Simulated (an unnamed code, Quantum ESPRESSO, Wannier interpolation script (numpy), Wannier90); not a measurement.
# Spin Hall response of 2H PtTe2 monolayer, part 3 of 3

How well does 2H PtTe2 monolayer turn a charge current into a spin current?

Quantum ESPRESSO and Wannier90; PBE, plane waves, spinors with spin–orbit coupling; Wannier interpolation.

So far. Step 4 (Self-consistent run): The run, held to time reversal, converged; its Fermi energy lies at 2.03 eV on this program's zero.

## 10. Berry-phase sums

Level of this step: Wannier interpolation of PBE plane-wave DFT on spinors with spin-orbit coupling, PseudoDojo norm-conserving fully relativistic potentials; rigid bands, intrinsic parts (Wannier interpolation script (numpy)).

Now the model is summed over the zone. Several meshes show the convergence; the finer ones use the symmetry of the state to skip equivalent points.

A script takes Wannier90's subspace and gauge as they are, with no iterations of its own, and reads the exact spin matrices. Pairs of states closer than 0.02 eV are damped in the spin and orbital sums (the key broadening serves the optics alone). Meshes are rounded to multiples of the Wannier mesh, and the results are averaged over the point group, which imposes its zeros and equalities. The cell holds 16.6 Å along the normal, vacuum included. Logs give S/cm of that cell; tables and results give the sheet's conductance, and components with a current or field along the normal have no meaning.

berry.in reads:

```
seed = w
model = wannier90
reduce_mesh = true
fermi_energy = 2.03416
temperature = 300
threads = 4
electrons = 22
meshes = 48 48 1  104 104 1  156 156 1
outer_window = -11.69 18.41
frozen_window = -11.69 3.99
broadening = 0.05
plane = -0.5 -0.5 -0.0  1 0 0  0 1 0
plane_points = 61
node_window = 0.2
node_mesh = 14
```

Started as:

```
$ python berry.py berry.in
```

Log:

```text
Wannier interpolation of Berry-phase quantities

 bands 94, functions 28, k-points 16 (4 4 1), neighbours 8
 states in the outer window: 82 to 92; frozen: 26 to 26
 subspace: Omega_I = 36.8482 A^2 [...]; least singular value of the projections 4.05e-01; [...]; share on the trial orbitals 0.9488
 total spread 43.8348 A^2
   n      centre (A)                     spread (A^2)
   1   -0.0022    0.0288    8.2750     2.0835
   2   -0.0022    0.0288    8.2750     2.0835
   3    0.0000   -0.0006    8.2750     1.1561
   4    0.0000   -0.0006    8.2750     1.1561
   5    0.0001   -0.0089    8.2750     1.1275
   6    0.0001   -0.0089    8.2750     1.1275
[...]
sums are averaged over 24 operations of the point group (12 with time reversal)
 Fermi level of the model for 22 electrons at 300 K: 2.1463 eV (+112 meV from the typed one)
 model ready after 1 s

 anomalous Hall conductivity at the Fermi level (S/cm)
   mesh            T = 0: yz          zx          xy    |  T: yz          zx          xy       seconds   points summed
   48   48    1          0.0         0.0         0.0  |         0.0         0.0         0.0       0.7      2304
  104  104    1          0.0         0.0         0.0  |         0.0         0.0         0.0       0.4      1120
  156  156    1          0.0         0.0         0.0  |         0.0         0.0         0.0       0.8      2352
 mesh 48 48 1: spin Hall z:xy x:yz y:zx      20.8     -13.8      68.3; orbital     717.1    -169.5     181.1; Nernst   0.000   0.000   0.000
 mesh 104 104 1: spin Hall z:xy x:yz y:zx      22.3     -14.2      69.0; orbital     717.1    -169.6     180.5; Nernst   0.000   0.000   0.000
 mesh 156 156 1: spin Hall z:xy x:yz y:zx      23.3     -14.2      69.0; orbital     716.4    -169.4     180.5; Nernst   0.000   0.000   0.000
 largest part removed by the averaging on the shifted mesh 48 48 1 (noise of model and mesh): ahc 1, shc 8, ohc 4

 at the Fermi level, T = 300 K: states below 22.000, density of states 2.788 /eV a cell
[...]
plasma energies xx yy zz (eV):    2.584    2.584    0.000
[...]
spin Hall conductivity ((hbar/e) S/cm); rows current, columns field
   x         0.0        0.0        0.0
             0.0        0.0      -14.2
             0.0      -69.0        0.0
   y         0.0        0.0       14.2
             0.0        0.0        0.0
            69.0        0.0        0.0
   z         0.0       23.3        0.0
           -23.3        0.0        0.0
             0.0        0.0        0.0
 orbital (atom-centred) Hall conductivity ((hbar/e) S/cm); rows current, columns field
   x         0.0        0.0        0.0
             0.0        0.0     -169.4
             0.0     -180.5        0.0
   y         0.0        0.0      169.4
             0.0        0.0        0.0
           180.5        0.0        0.0
   z         0.0      716.4        0.0
          -716.4        0.0        0.0
             0.0        0.0        0.0
[...]
curvature map on 61 x 61 points: largest |Omega| x y z (A^2)        0.0        0.0       82.0

 touching points of neighbouring bands within 0.2 eV: 10 found (0 s; the search isn't exhaustive)
    k (fractional)              lower band  E-EF (eV)  Chern number
  -0.1400   0.0077   0.0000       21       0.039 line or unresolved
   0.0051   0.1705   0.0000       21      -0.161 line or unresolved
   0.0201  -0.1295   0.0000       21       0.127 line or unresolved
  -0.1135   0.1116   0.0000       21       0.173 line or unresolved
   0.1405  -0.0359   0.0000       21       0.096 line or unresolved
   0.0093   0.1266   0.0000       21       0.066 line or unresolved
   0.2345   0.2955   0.0000       23       0.072 line or unresolved
   0.2937   0.2369   0.0000       23       0.064 line or unresolved
  -0.2593  -0.2715   0.0000       23       0.030 line or unresolved
   0.2731  -0.2736   0.0000       23       0.178 line or unresolved

 done after 4 s
```

Elapsed: 4.5 s, on 4 threads of Arm Neoverse V2, shared host; peak memory 0.15 GiB.

Counting electrons on the dense mesh moves the Fermi energy by +112 meV from the typed one; the mesh and smearing of the self-consistent run and the miss of the model all enter. All sums of the script use the moved value.

The model follows the run's bands within 1.5 eV of the Fermi energy to 35 meV r.m.s. and 124 meV at worst, inside the 50 and 400 meV that were set as limits.

On the meshes from coarse to fine the spin Hall component z:xy at 300 K reads 0.089, 0.095 and 0.100 (hbar/e) e²/h. The value is small, and the last step changes it by about 0.004.

T = 300 K, mesh [156, 156, 1]. Table of spin Hall conductivity, z:xy by shift of the Fermi energy, zero at the neutral filling:

shift of the Fermi energy (eV), spin Hall conductivity, z:xy ((hbar/e) e²/h) and a bar from the least value:
```
    -1.50       0.30 ######
    -1.35       0.15 ####
    -1.20      -0.06 ##
    -1.05      -0.21 
    -0.95      -0.18 
    -0.80       0.02 ###
    -0.65       0.12 ####
    -0.50       0.16 ####
    -0.35       0.21 #####
    -0.20       0.29 ######
    -0.05       0.15 ####
     0.00       0.10 ####
     0.05       0.05 ###
     0.20       0.25 #####
     0.35       1.41 ##################
     0.50       1.70 ######################
     0.65       1.75 ######################
     0.80       1.82 #######################
     0.95       2.25 ############################
     1.05       2.45 ##############################
     1.20       0.54 ########
     1.35      -0.04 ##
     1.50      -0.04 ##
```

Sign(Ω) log10(1 + |Ω|/Å²), Ω along z of the filled states over k along [1.0, 0.0, 0.0] and k along [0.0, 1.0, 0.0].

Values, 12 rows by 16 columns, each cell a mean:
```
-0.05  0.21  0.37  0.51  0.57  0.47  0.33  0.15 -0.16 -0.36 -0.50 -0.63 -0.64 -0.55 -0.42 -0.25
-0.34 -0.12  0.07  0.11  0.02 -0.01  0.08  0.07 -0.12 -0.33 -0.50 -0.62 -0.68 -0.67 -0.59 -0.47
-0.53 -0.29  0.01 -0.04 -0.18 -0.18 -0.04 -0.09  0.06 -0.14 -0.45 -0.62 -0.66 -0.69 -0.67 -0.62
-0.57 -0.33  0.30  0.07 -0.11  0.17 -0.17  0.00 -0.17  0.09  0.11 -0.43 -0.60 -0.60 -0.60 -0.60
-0.41 -0.28  0.26  0.06 -0.23  0.26 -0.11 -0.05  0.19  0.00  0.01  0.16 -0.28 -0.40 -0.43 -0.43
-0.19 -0.14  0.04  0.05 -0.22  0.28  0.17 -0.01  0.11  0.27 -0.07 -0.05  0.07 -0.12 -0.18 -0.20
 0.20  0.18  0.12 -0.07  0.05  0.07 -0.27 -0.11  0.01 -0.17 -0.28  0.22 -0.05 -0.04  0.14  0.19
 0.43  0.43  0.40  0.28 -0.16 -0.01  0.00 -0.19  0.05  0.11 -0.26  0.23 -0.06 -0.26  0.28  0.41
 0.60  0.60  0.60  0.60  0.43 -0.11 -0.09  0.17  0.00  0.17 -0.17  0.11 -0.07 -0.30  0.33  0.57
 0.62  0.67  0.69  0.66  0.62  0.45  0.14 -0.06  0.09  0.04  0.18  0.18  0.04 -0.01  0.29  0.53
 0.47  0.59  0.67  0.68  0.62  0.50  0.33  0.12 -0.07 -0.08  0.01 -0.02 -0.11 -0.07  0.12  0.34
 0.25  0.42  0.55  0.64  0.63  0.50  0.36  0.16 -0.15 -0.33 -0.47 -0.57 -0.51 -0.37 -0.21  0.05
```
Columns: k along [1.0, 0.0, 0.0] from -0.5 to 0.5; rows upwards: k along [0.0, 1.0, 0.0] from -0.5 to 0.5.

## 11. Spin Hall conductivity by postw90

postw90 gives one component by its own formula, as a check of size and sign.

w.win reads:

```
(the same file with)
berry = true
berry_task = shc
shc_method = qiao
berry_kmesh = 48 48 1
shc_alpha = 1
shc_beta = 2
shc_gamma = 3
kubo_adpt_smr = false
kubo_smr_fixed_en_width = 0.05
fermi_energy_min = 1.0342
fermi_energy_max = 3.0342
fermi_energy_step = 0.1
```

Started as:

```
$ OMP_NUM_THREADS=1 mpirun -n 4 postw90.x w > shc.out
```

Log:

```text
[excerpt: banners, tables of k-points and intermediate centres left out]
                                    SYSTEM
                                    ------
                              Lattice Vectors (Ang)
                    a_1     3.900364   0.000000   0.000000
                    a_2    -1.950182   3.377815   0.000000
                    a_3     0.000000   0.000000  16.550000
                   Unit Cell Volume:     218.04141  (Ang^3)
                        Reciprocal-Space Vectors (Ang^-1)
                    b_1     1.610923   0.930067  -0.000000
                    b_2     0.000000   1.860133   0.000000
                    b_3     0.000000  -0.000000   0.379649
 *----------------------------------------------------------------------------*
 |   Site       Fractional Coordinate          Cartesian Coordinate (Ang)     |
 +----------------------------------------------------------------------------+
 | pt   1   0.00000   0.00000   0.50000   |    0.00000   0.00000   8.27500    |
 | te   1   0.33333   0.66667   0.59349   |   -0.00000   2.25188   9.82222    |
 | te   2   0.33333   0.66667   0.40651   |   -0.00000   2.25188   6.72778    |
 *----------------------------------------------------------------------------*
 *-------------------------------- POSTW90 -----------------------------------*
 |  Number of Wannier Functions               :                28             |
 |  Number of electrons per state             :                 1             |
 |  Scissor shift applied to conduction bands :             0.000             |
 |  Number of valence bands                   :       not defined             |
 |  Fermi energy     :      21 steps from    1.034 to    3.034 eV             |
 |  Output verbosity (1=low, 5=high)          :                 1             |
[... cut ...]
 | Completeness relation is fully satisfied [Eq. (B1), PRB 56, 12847 (1997)]  |
 +----------------------------------------------------------------------------+
 |                  b_k Vectors (Ang^-1) and Weights (Ang^2)                  |
 |                  ----------------------------------------                  |
 |            No.         b_k(x)      b_k(y)      b_k(z)        w_b           |
 |            ---        --------------------------------     --------        |
 +----------------------------------------------------------------------------+
 |                           b_k Directions (Ang^-1)                          |
 |                           -----------------------                          |
 |            No.           x           y           z                         |
 |            ---        --------------------------------                     |
 +----------------------------------------------------------------------------+
 Reading restart information from file w.chk :
 written on   at 20:24:45 ... done
 Reading overlaps from w.mmn in get_AA_R
 Computed and read Wannier centres different. This can happen for guiding_centres=T
 Reading spin matrices from w.spn in get_SS_R : Created
 Reading spin matrices from w.spn in get_SHC_R : Created
 Reading overlaps from w.mmn in get_SHC_R
 Properties calculated in module  b e r r y
   * Spin Hall Conductivity
     Qiao's SHC (Phys.Rev.B 98.214402)
     Fermi energy scan
 Calculation started
   k-points       wall      diff
 Interpolation grid: 48 48 1
 Using fixed smearing
       fixed smearing width    0.050 eV
 Output data files related to Spin Hall conductivity:
   * w-shc-fermiscan.dat
 All done: postw90 exiting
```

T = 0 K, mesh [48, 48, 1]. The spin Hall conductivity, z:xy by shift of the Fermi energy, zero at the Fermi energy typed for the model:

| shift of the Fermi energy (eV) | spin Hall conductivity, z:xy ((hbar/e) e²/h) |
| --- | --- |
| -1.000 | -0.12 |
| -0.900 | -0.181 |
| -0.800 | -0.084 |
| -0.700 | -0.076 |
| -0.600 | 0.109 |
| -0.500 | 0.124 |
| -0.400 | 0.087 |
| -0.300 | 0.132 |
| -0.200 | 0.276 |
| -0.100 | 0.297 |
| 0.000 | 0.219 |
| 0.100 | 0.336 |
| 0.200 | 0.129 |
| 0.300 | 0.404 |
| 0.400 | 1.14 |
| 0.500 | 1.51 |
| 0.600 | 1.64 |
| 0.700 | 1.71 |
| 0.800 | 1.68 |
| 0.900 | 1.76 |
| 1.000 | 2.05 |

The scan is centred on the Fermi energy typed for the model. At zero temperature and on this coarse mesh it is a rough check: at zero shift it gives 0.219 against 0.100 from the script's dense sum, whose Fermi energy is moved by +112 meV.

## 12. What came out

```json
{
  "spin Hall conductivity z:xy (spin:current,field) at 300 K": "0.1 (hbar/e) e²/h",
  "orbital Hall conductivity z:xy at 300 K, atom-centred L of all projected shells": "3.06 (hbar/e) e²/h",
  "Wannier functions": "28, miss along the path 35 meV r.m.s. near the Fermi energy"
}
```

The spin Hall conductivity z:xy is 0.1 (hbar/e) e²/h. In doubt: the spin Hall value (on a common mesh the model from a second program gives 0.262 against 0.0995 for one component). The curvature on the map reaches about 82 Å². Only the intrinsic part is computed; wherever there are carriers, scattering adds side-jump and skew parts of either sign.

[Logs and program files are shortened in this print: banners, set-up blocks, solver, clock and traceback lines can be left out without a mark of their own.]

[Logs are printed without paths, hosts, clocks, repeated set-up lines and the standing remarks that a program may print on its own settings, such as how far it seeks lower states.]

[Hosts, paths, dates, database ids (printed as entryN), source tags and the programs' standing remarks are cut or masked in the printed files.]

[Where a cell is said to come from a database of computed structures, the database is the Materials Project.]

[Lattice constants of own cells that a recipe calls measured were typed without a cited source.]

[This study's Quantum ESPRESSO runs used version 7.5.]
